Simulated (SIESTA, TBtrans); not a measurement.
# Transport through 21 atomic layers of Ge(001), Ge-terminated, between Pd(100) leads (relaxed at zero bias, lead layers held), part 2 of 3

Aim: how much does the transmission of 21 atomic layers of Ge(001), Ge-terminated, between Pd(100) leads (relaxed at zero bias, lead layers held) hang on the level of theory, and what does each level cost? The current runs along the third cell vector; the first and last atoms are layers of the leads.

SIESTA 5.4.2 and TBtrans 5.4.2; PBE, numerical atomic orbitals (DZP), PseudoDojo norm-conserving files converted to PSML; other levels are named step by step (the session's first sound run).

So far. Step 2 (Relaxing the channel): The path lists 7 of the run's 8 geometries; the energy of the last one is missing from the table. From the first geometry to the last the energy changes by -0.666 eV. Step 3 (One principal layer of the lead): SIESTA lists orbital radii in bohr. The longest on the lead's atoms, 7.50 bohr, is 3.97 Å, so two such orbitals overlap up to 7.94 Å; the nearest atoms of layers two apart are 10.05 Å apart.

In doubt: a PseudoDojo file used here is known to give poor structures and forces, which bears on pressures, cells, forces and phonons.

## 4. Self-consistent junction, 0 V, case PBE, DZP, periodic

This step: PBE, numerical atomic orbitals (DZP), PseudoDojo norm-conserving files converted to PSML; periodic run of the junction (SIESTA 5.4.2).

System of this step: 21 atomic layers of Ge(001), Ge-terminated, between Pd(100) leads as built, then relaxed. The cell holds 47 atoms: 26 Pd and 21 Ge. Its edges and angles: a = 3.940 Å, b = 3.940 Å, c = 56.890 Å, α = 90.0°, β = 90.0°, γ = 90.0°. Regions: left electrode layer, 8 atoms (8 Pd); scattering region, 31 atoms (10 Pd and 21 Ge); right electrode layer, 8 atoms (8 Pd). The structure's axis is c.

The junction runs as a periodic cell, and its Hamiltonian is saved for the transmission.

Input file DEV.fdf:

```
SystemLabel DEV
NumberOfAtoms 47
NumberOfSpecies 2
%block ChemicalSpeciesLabel
  1 46 Pd
  2 32 Ge
%endblock ChemicalSpeciesLabel
LatticeConstant 1.0 Ang
%block LatticeVectors
  3.940000 0.000000 0.000000
  0.000000 3.940000 0.000000
  0.000000 0.000000 56.890435
%endblock LatticeVectors
AtomicCoordinatesFormat Ang
%block AtomicCoordinatesAndAtomicSpecies
  0.000000 0.000000 0.985000 1
  1.970000 1.970000 0.985000 1
  1.970000 0.000000 2.955000 1
  0.000000 1.970000 2.955000 1
  0.000000 0.000000 4.925000 1
  1.970000 1.970000 4.925000 1
  1.970000 0.000000 6.895000 1
  0.000000 1.970000 6.895000 1
  0.000000 -0.000000 8.876098 1
  1.970000 1.970000 8.863933 1
  1.970000 -0.000000 10.826206 1
  0.000000 1.970000 10.897265 1
  0.000000 0.000000 12.406473 2
  1.970000 0.000000 14.155511 2
  1.970000 1.970000 15.629576 2
  -0.000000 1.970000 17.132590 2
  0.000000 -0.000000 18.591129 2
  1.970000 0.000000 20.065289 2
  1.970000 1.970000 21.535523 2
  -0.000000 1.970000 23.015395 2
  0.000000 -0.000000 24.496213 2
  1.970000 -0.000000 25.977425 2
  1.970000 1.970000 27.459070 2
  0.000000 1.970000 28.940645 2
  -0.000000 0.000000 30.421991 2
  1.970000 -0.000000 31.903158 2
  1.970000 1.970000 33.383240 2
  0.000000 1.970000 34.854311 2
  0.000000 0.000000 36.329080 2
  1.970000 0.000000 37.787332 2
  1.970000 1.970000 39.290951 2
  0.000000 1.970000 40.764452 2
  -0.000000 -0.000000 42.514498 2
  1.970000 -0.000000 44.024633 1
  -0.000000 1.970000 44.096749 1
  0.000000 0.000000 46.044627 1
  1.970000 1.970000 46.057533 1
  1.970000 -0.000000 48.030810 1
  0.000000 1.970000 48.014627 1
  0.000000 0.000000 49.995435 1
  1.970000 1.970000 49.995435 1
  1.970000 0.000000 51.965435 1
  0.000000 1.970000 51.965435 1
  0.000000 0.000000 53.935435 1
  1.970000 1.970000 53.935435 1
  1.970000 0.000000 55.905435 1
  0.000000 1.970000 55.905435 1
%endblock AtomicCoordinatesAndAtomicSpecies
XC.Functional GGA
XC.Authors PBE
PAO.BasisSize DZP
PAO.EnergyShift 0.01 Ry
PAO.SplitNorm 0.15
Mesh.Cutoff 300 Ry
ElectronicTemperature 300 K
Spin non-polarized
MaxSCFIterations 200
SCF.MustConverge true
SCF.DM.Tolerance 0.0001
SCF.H.Tolerance 0.001 eV
SCF.Mixer.Method Pulay
SCF.Mixer.Weight 0.05
SCF.Mixer.History 10
WriteMullikenPop 1
%block kgrid.MonkhorstPack
  6 0 0 0.0
  0 6 0 0.0
  0 0 2 0.0
%endblock kgrid.MonkhorstPack
%block TS.Elecs
  Left
  Right
%endblock TS.Elecs
%block TS.Elec.Left
  HS ELEC.TSHS
  DM-init bulk
  chemical-potential Left
  semi-inf-direction -A3
  electrode-position 1
  bulk true
  Eta 0.0001 eV
  Out-of-core true
  tbt.Out-of-core false
%endblock TS.Elec.Left
%block TS.Elec.Right
  HS ELEC.TSHS
  DM-init bulk
  chemical-potential Right
  semi-inf-direction +A3
  electrode-position end -1
  bulk true
  Eta 0.0001 eV
  Out-of-core true
  tbt.Out-of-core false
%endblock TS.Elec.Right
%block TS.ChemPots
  Left
  Right
%endblock TS.ChemPots
%block TS.ChemPot.Left
  mu V/2
  contour.eq
    begin
      C-Left
      T-Left
    end
%endblock TS.ChemPot.Left
%block TS.Contour.C-Left
  part circle
  from -110.0 eV + V/2 to -10 kT + V/2
  points 40
  method g-legendre
%endblock TS.Contour.C-Left
%block TS.Contour.T-Left
  part tail
  from prev to inf
  points 10
  method g-fermi
%endblock TS.Contour.T-Left
%block TS.ChemPot.Right
  mu -V/2
  contour.eq
    begin
      C-Right
      T-Right
    end
%endblock TS.ChemPot.Right
%block TS.Contour.C-Right
  part circle
  from -110.0 eV - V/2 to -10 kT - V/2
  points 40
  method g-legendre
%endblock TS.Contour.C-Right
%block TS.Contour.T-Right
  part tail
  from prev to inf
  points 10
  method g-fermi
%endblock TS.Contour.T-Right
TS.Elecs.Neglect.Principal true
TS.Contours.Eq.Pole 2.5 eV
%block TS.Contours.nEq
  neq
%endblock TS.Contours.nEq
%block TS.Contour.nEq.neq
  part line
  from -|V|/2 - 5 kT to |V|/2 + 5 kT
  delta 0.02 eV
  method mid-rule
%endblock TS.Contour.nEq.neq
Diag.ParallelOverK true
SaveElectrostaticPotential true
DM.UseSaveDM true
SolutionMethod diagon
TS.HS.Save true
```

Run with:

```sh
$ OMP_NUM_THREADS=1 mpirun -n 4 siesta DEV.fdf > periodic.scf0.out
```

The program printed:

```text
[set-up: chosen lines alone; mixer, timer, moment and ruler lines and repeats of a warning are left out throughout]
                           *  WELCOME TO SIESTA  *
reinit: Reading from file DEV.fdf
reinit: System Label: DEV
Semicore shell(s) with  8 electrons included in the valence for Pd
Semicore shell(s) with 10 electrons included in the valence for Ge
# WARNING: This information might be incomplete!
siesta: System type = bulk
initatomlists: Number of atoms, orbitals, and projectors:     47   872   846
redata: Spin configuration                          = none
redata: Mesh Cutoff                                 =   300.0000 Ry
redata: Max. number of SCF Iter                     =      200
Total number of electrons:   762.000000
siesta: k-grid: Number of k-points = 46
Attempting to read DM from file... Failed...
InitMesh: MESH = 48 x 48 x 600 = 1382400
InitMesh: Mesh cutoff (required, used) =   300.000   307.416 Ry
[...]
iscf     Eharris(eV)        E_KS(eV)     FreeEng(eV)     dDmax    Ef(eV) dHmax(eV)
   scf:    1  -143876.497710  -145893.512576  -145893.615570  0.971398 -4.739943259.432256
   scf:    2  2344935.761321   665896.963219   665896.908660  9.076780  1.753256**********
   scf:    3  -122231.482343  -146438.446643  -146438.544454  9.058841 -4.283758176.597203
   scf:    4  -146848.022106  -146780.078723  -146780.225696  0.167522 -4.448212 71.024899
   scf:    5  -146720.555366  -146770.058012  -146770.209539  0.100975 -4.479549 79.457652
   scf:    6  -146769.657518  -146784.581930  -146784.733776  0.031996 -4.480617 63.859188
   scf:    7  -146796.588977  -146796.530880  -146796.687117  0.084313 -4.467847 62.269746
   scf:    8  -146834.335010  -146820.696885  -146820.859727  0.036562 -4.457940 46.450558
   scf:    9  -146843.897022  -146835.472651  -146835.634437  0.032200 -4.451415 29.486590
   scf:   10  -146844.376317  -146846.917183  -146847.085017  0.075955 -4.441870  7.536146
   scf:   11  -146829.108269  -146844.005034  -146844.165874  0.086195 -4.459745 11.979592
   scf:   12  -146823.037090  -146841.252793  -146841.423658  0.062139 -4.474277 28.077191
   scf:   13  -146840.799356  -146841.087621  -146841.258708  0.006250 -4.495365 28.323730
   scf:   14  -146850.250925  -146847.939357  -146848.109915  0.032126 -4.507562  8.890254
   scf:   15  -146849.207699  -146849.103932  -146849.278298  0.013868 -4.558122  1.130279
   scf:   16  -146849.068771  -146849.102709  -146849.277087  0.005078 -4.563376  1.148182
   scf:   17  -146848.077300  -146848.824492  -146849.000584  0.010421 -4.584856  4.735862
   scf:   18  -146849.215155  -146849.113266  -146849.289103  0.002294 -4.574082  1.206400
   scf:   19  -146849.098185  -146849.129647  -146849.305046  0.002559 -4.567797  0.743754
   scf:   20  -146849.060638  -146849.119481  -146849.295441  0.002862 -4.572187  1.200200
   scf:   21  -146849.142855  -146849.135648  -146849.311525  0.001845 -4.568922  0.574310
   scf:   22  -146849.132453  -146849.138366  -146849.314127  0.002053 -4.564731  0.414543
   scf:   23  -146849.132863  -146849.138430  -146849.314359  0.001204 -4.566303  0.388736
   scf:   24  -146849.140649  -146849.140350  -146849.316206  0.000284 -4.564831  0.133766
   scf:   25  -146849.140480  -146849.140504  -146849.316366  0.000206 -4.564710  0.072855
   scf:   26  -146849.140577  -146849.140557  -146849.316455  0.000337 -4.563939  0.058483
   scf:   27  -146849.140611  -146849.140619  -146849.316555  0.000488 -4.562964  0.042260
   scf:   28  -146849.140560  -146849.140599  -146849.316561  0.000092 -4.562908  0.048158
   scf:   29  -146849.140478  -146849.140558  -146849.316543  0.000121 -4.562651  0.060799
   scf:   30  -146849.140634  -146849.140620  -146849.316627  0.000455 -4.562616  0.033250
   scf:   31  -146849.140546  -146849.140598  -146849.316629  0.000127 -4.562448  0.034490
   scf:   32  -146849.140575  -146849.140604  -146849.316636  0.000181 -4.562673  0.031449
   scf:   33  -146849.140505  -146849.140568  -146849.316657  0.000335 -4.562613  0.014275
   scf:   34  -146849.140511  -146849.140543  -146849.316669  0.000424 -4.562723  0.012962
   scf:   35  -146849.140513  -146849.140539  -146849.316660  0.000113 -4.562746  0.029105
   scf:   36  -146849.140513  -146849.140529  -146849.316672  0.000074 -4.562660  0.009344
   scf:   37  -146849.140531  -146849.140532  -146849.316672  0.000039 -4.562723  0.010502
   scf:   38  -146849.140510  -146849.140522  -146849.316673  0.000053 -4.562632  0.003007
   scf:   39  -146849.140525  -146849.140523  -146849.316674  0.000018 -4.562661  0.001281
   scf:   40  -146849.140526  -146849.140525  -146849.316674  0.000006 -4.562680  0.002138
   scf:   41  -146849.140530  -146849.140527  -146849.316674  0.000023 -4.562743  0.001546
   scf:   42  -146849.140530  -146849.140529  -146849.316674  0.000014 -4.562769  0.001959
   scf:   43  -146849.140528  -146849.140529  -146849.316674  0.000006 -4.562775  0.001478
   scf:   44  -146849.140530  -146849.140530  -146849.316674  0.000007 -4.562789  0.000980
SCF Convergence by DM+H criterion
max |DM_out - DM_in|         :     0.0000068855
max |H_out - H_in|      (eV) :     0.0009795652
SCF cycle converged after 44 iterations
[...]
siesta: E_KS(eV) =          -146849.1405
[...]
Max    0.721034    constrained
[...]
siesta: Final energy (eV):
siesta:  Band Struct. =  -21860.213499
siesta:       Kinetic =   70485.088219
siesta:       Hartree =  463543.372724
siesta:         Edftu =       0.000000
siesta:       Eso     =       0.000000
siesta:    Ext. field =       0.000000
siesta:         Exch. =  -25933.744427
siesta:         Corr. =   -1505.455734
siesta:     Bulk bias =       0.000000
siesta:   Exch.-corr. =  -27439.200162
siesta:  Ion-electron = -998732.758501
siesta:       Ion-ion =  345294.357190
siesta:       Ekinion =       0.000000
siesta: D3 dispersion =       0.000000
siesta:         Total = -146849.140530
siesta:         Fermi =      -4.562789
[...]
WARNING: BASIS_ENTHALPY and BASIS_HARRIS_ENTHALPY files are deprecated. They will be removed in future releases.
[...]
Job completed
Job completed
```

Run time: 25 min. Hardware: 4 MPI ranks of Arm Neoverse V1, shared host; peak memory 2.1 GiB.

This step gave:

| Item | Value |
| --- | --- |
| free energy | -146849.3167 eV |
| Fermi energy | -4.563 eV |
| orbitals | 872 |
| lead step | 0.01152 eV |

This run is periodic; the leads' self-energies come in only at the next step. Counted from each run's Fermi level, the end layer's on-site energies lie 0.012 eV from those of the bulk electrode, a small step on average. The largest force on an atom between the electrode layers is 0.72 eV/Å.

## 5. T(E) at 0 V, case PBE, DZP, periodic

This step: PBE, numerical atomic orbitals (DZP), PseudoDojo norm-conserving files converted to PSML; Hamiltonian of the periodic cell between leads' self-energies (TBtrans 5.4.2).

T(E) comes from the Green function of the saved Hamiltonian with both leads attached, energy by energy.

Input file TBT.fdf:

```
TS.Voltage 0 eV
TBT.HS DEV.TSHS
%block TBT.k
  8 0 0 0.0
  0 8 0 0.0
  0 0 1 0.0
%endblock TBT.k
%block TBT.Contour.line
  from -1.02 eV to 1.02 eV
  delta 0.04 eV
  method mid-rule
%endblock TBT.Contour.line
TBT.T.Bulk true
TBT.DOS.Gf true
TBT.T.Eig 3
TBT.Elecs.Eta 0.0001 eV
%include DEV.fdf
```

Run with:

```sh
$ OMP_NUM_THREADS=1 mpirun -n 4 tbtrans TBT.fdf > periodic.tbt0.out
```

The program printed:

```text
[set-up: chosen lines alone; mixer, timer, moment and ruler lines and repeats of a warning are left out throughout]
                           *  WELCOME TO TBtrans  *
reinit: Reading from file TBT.fdf
reinit: System Label: DEV
tbt: Number of transport k-points = 34
tbt: Electronic temperature (reference)             =  300.0000 K
tbt: No applied bias
tbt:           >> Electrodes <<
tbt: >> Left
tbt:   Chemical shift                               =    0.000000 eV
tbt:   Electronic temperature                       =  300.000000 K
tbt:   Electrode self-energy imaginary Eta          =  0.1000E-03 eV
tbt: >> Right
tbt:   Chemical shift                               =    0.000000 eV
tbt:   Electronic temperature                       =  300.000000 K
tbt:   Electrode self-energy imaginary Eta          =  0.1000E-03 eV
ts:              >> TBtrans contour <<
 Left principal cell is perfect!
 Right principal cell is perfect!
Region (31): [A]-device
  [ 9 -- 39 ]
  [ 1 -- 8 ]
  [ 9 -- 14 ]
  [ 40 -- 47 ]
  [ 33 -- 39 ]
Region (7): [TRI] device region
tbt: [memory] sum of electrode and sparse: 20.540 MB
tbt: Estimated file size of DEV.TBT.nc: 5.817 MB
[...]
Currents (ensure entire Fermi function window):
Left -> Right, V [V] / I [A]:  0.00000     V /  0.00000     A
Left -> Right, V [V] / P [W]:  0.00000     V /  0.00000     W
```

It took 3.1 min on 4 MPI ranks; peak memory 0.27 GiB.

This step gave:

- transmission at the Fermi level: 0.04702
- open channels of the lead: 3.509
- conductance: 0.04840 G₀
- conductance per area: 2.42e13 S/m²

One spin. The transmission by energy, zero at the Fermi level:

```tsv
energy (eV)	transmission
-1.000	0.163
-0.920	0.211
-0.800	0.238
-0.720	0.152
-0.600	0.106
-0.520	0.0706
-0.440	0.0711
-0.400	0.0958
-0.320	0.0378
-0.240	0.0305
-0.160	0.0309
-0.040	0.0505
0.000	0.0470
0.040	0.0637
0.160	0.0256
0.240	0.0283
0.320	0.0446
0.440	0.0755
0.520	0.121
0.600	0.157
0.720	0.159
0.760	0.171
0.800	0.164
0.920	0.206
0.960	0.230
1.000	0.200
```

At the mean Fermi level; k in fractions of b1, b2. Transmission by k:

```tsv
k1	k2	weight	t
-0.375	0	0.03125	0.03975
-0.25	0	0.03125	0.001633
-0.125	0	0.03125	0.2571
0	0	0.01562	1.294
0.5	0	0.01562	0.04651
-0.375	0.125	0.03125	2.34e-5
-0.25	0.125	0.03125	9.22e-4
-0.125	0.125	0.03125	0.0997
0	0.125	0.03125	0.2695
0.125	0.125	0.03125	0.0997
0.25	0.125	0.03125	9.22e-4
0.375	0.125	0.03125	2.34e-5
0.5	0.125	0.03125	2.24e-5
-0.375	0.25	0.03125	1.05e-7
-0.25	0.25	0.03125	1.64e-5
-0.125	0.25	0.03125	3.76e-4
0	0.25	0.03125	0.001593
0.125	0.25	0.03125	3.76e-4
0.25	0.25	0.03125	1.64e-5
0.375	0.25	0.03125	1.05e-7
0.5	0.25	0.03125	9.15e-14
-0.375	0.375	0.03125	1.02e-5
-0.25	0.375	0.03125	1.06e-7
-0.125	0.375	0.03125	3.30e-5
0	0.375	0.03125	0.03952
0.125	0.375	0.03125	3.30e-5
0.25	0.375	0.03125	1.06e-7
0.375	0.375	0.03125	1.02e-5
0.5	0.375	0.03125	2.48e-12
-0.375	0.5	0.03125	2.60e-12
-0.25	0.5	0.03125	8.54e-14
-0.125	0.5	0.03125	2.23e-5
0	0.5	0.01562	0.04617
0.5	0.5	0.01562	1.90e-10
```

Mulliken DOS an atom, one spin over height of the atomic layer and energy from the Fermi level.

log10 of the mean of each cell in states/eV. Values, 12 rows by 16 columns:
```
-0.1 -0.7 -0.9 -1.1 -1.1 -1.1 -1.1 -1.1 -1.1 -1.1 -1.1 -1.1 -1.0 -0.7 -0.7 -0.8
 0.1 -1.0 -1.1 -1.2 -1.4 -1.4 -1.4 -1.4 -1.4 -1.4 -1.4 -1.3 -1.2 -0.9 -0.8 -0.9
 0.0 -1.1 -1.1 -1.3 -1.4 -1.5 -1.4 -1.4 -1.4 -1.5 -1.5 -1.4 -1.3 -1.1 -1.0 -0.9
 0.8 -1.0 -1.1 -1.3 -1.5 -1.6 -1.6 -1.6 -1.6 -1.6 -1.6 -1.4 -1.2 -0.9 -0.8 -0.8
 1.3 -1.7 -1.2 -1.4 -1.7 -1.9 -1.9 -2.0 -2.0 -1.9 -1.8 -1.6 -1.3 -1.1 -0.8 -0.6
 0.7 -1.2 -1.1 -1.3 -1.5 -1.6 -1.6 -1.6 -1.6 -1.6 -1.5 -1.4 -1.2 -1.0 -0.6 -0.1
 0.7 -1.1 -1.0 -1.3 -1.5 -1.7 -1.7 -1.8 -1.8 -1.7 -1.6 -1.4 -1.1 -0.9 -0.3  0.1
 0.7 -0.8 -0.8 -1.1 -1.2 -1.2 -1.1 -1.1 -1.1 -1.2 -1.2 -1.1 -0.9 -0.7 -0.2  0.2
 1.0 -0.8 -0.7 -1.0 -1.1 -1.2 -1.4 -1.6 -1.4 -1.3 -1.2 -1.0 -0.9 -0.6 -0.2  0.0
 0.6 -0.7 -0.7 -0.8 -0.9 -0.9 -0.9 -0.9 -0.9 -0.9 -0.9 -0.9 -0.8 -0.8 -0.2  0.0
 0.7 -0.7 -0.6 -0.8 -0.9 -1.0 -0.8 -0.7 -0.8 -0.9 -1.0 -0.8 -0.7 -0.7 -0.2  0.0
 1.1 -1.1 -0.7 -1.0 -1.1 -1.1 -1.1 -1.1 -1.1 -1.1 -1.2 -1.1 -0.8 -0.7 -0.2  0.0
```
Columns: height of the atomic layer (Å) from 8.87 to 48.0 (not evenly spaced); rows upwards: energy from the Fermi level (eV) from -1 to 1.

One spin. Table of open channels of the lead by energy, zero at the Fermi level:

```tsv
energy (eV)	open channels of the lead
-1.000	4.49
-0.960	4.56
-0.880	4.43
-0.840	4.25
-0.800	4.25
-0.720	4.62
-0.680	4.62
-0.640	4.62
-0.560	4.93
-0.520	4.37
-0.440	4.50
-0.400	4.49
-0.360	4.43
-0.280	4.62
-0.240	4.62
-0.200	4.99
-0.120	4.87
-0.080	4.62
-0.040	3.68
0.000	3.51
0.040	3.01
0.080	2.39
0.120	1.91
0.200	1.58
0.240	1.83
0.280	1.33
0.360	1.26
0.400	1.27
0.440	1.27
0.520	1.27
0.560	1.27
0.640	1.27
0.680	1.27
0.720	1.27
0.800	1.27
0.840	1.27
0.880	1.27
0.960	1.51
1.000	1.51
```

One spin; device region. The density of states, device by energy, zero at the Fermi level; read off at these points:

```tsv
energy (eV)	density of states, device (states/eV)
-1.000	52.9
-0.920	39.2
-0.800	28.3
-0.720	20.8
-0.600	25.5
-0.520	21.7
-0.440	80.3
-0.320	24.3
-0.240	26.7
-0.160	24.3
-0.040	26.5
0.000	25.7
0.040	25.0
0.160	19.0
0.240	39.8
0.320	124
0.440	10.1
0.520	5.43
0.600	4.41
0.720	5.72
0.800	6.39
0.920	6.16
1.000	5.60
```

Table of eigenchannel transmission by energy, zero at the Fermi level:

```tsv
energy (eV)	channel 1	channel 2	channel 3
-1.000	0.122	0.0328	0.00757
-0.920	0.118	0.0625	0.0308
-0.800	0.168	0.0636	0.00665
-0.720	0.109	0.0365	0.00723
-0.600	0.0845	0.0156	0.00623
-0.520	0.0499	0.0155	0.00509
-0.440	0.0407	0.0194	0.0110
-0.320	0.0243	0.0107	0.00282
-0.240	0.0273	0.00243	8.3e-4
-0.160	0.0284	0.00194	5.6e-4
-0.040	0.0444	0.00489	0.00121
0.000	0.0401	0.00404	0.00288
0.040	0.0330	0.0161	0.0146
0.160	0.0236	0.00191	8.4e-5
0.240	0.0254	0.00296	8.3e-6
0.320	0.0393	0.00529	2.2e-11
0.440	0.0595	0.0160	5.6e-13
0.520	0.0857	0.0356	4.5e-13
0.600	0.0982	0.0585	1.3e-12
0.720	0.104	0.0547	3.4e-13
0.800	0.124	0.0398	1.4e-13
0.920	0.174	0.0319	6.2e-12
1.000	0.167	0.0333	8.2e-6
```

The conductance is 0.0484 G0. The largest eigenchannels at the Fermi level pass 0.040, 0.0040 and 0.0029 (means over the transverse mesh). The layers next to the electrodes carry up to 201 times the density of states of their neighbours, as a mean over the energy window, which a clean join to the bulk electrodes would not give, so these densities of states aren't the junction's own. In two junctions of this kind that were run again with their own Hamiltonian in the electrode layers, the excess vanished and the conductance moved by 4 and 5 % (one of them with a smaller broadening too); single k-points can move more. A single transverse k-point gives 43 % of T at the Fermi level, so the value hangs on the mesh. By hand: With G0 = 2e²/h = 77.48 µS, G = 0.0484 × 77.48 µS = 3.75 µS, a resistance of 267 kΩ a cell. Per area that is a resistance of 0.0414 Ω µm². The largest transmission lies at normal incidence, 1.3.

[end of part 2 of 3]

[Logs are printed without paths, hosts, clocks, repeated set-up lines and the standing remarks that a program may print on its own settings, such as how far it seeks lower states.]

[Hosts, paths, dates, database ids (printed as entryN), source tags and the programs' standing remarks are cut or masked in the printed files.]

[The hand estimate by Mott's formula is printed only where it lies within 25 % of the full integral.]
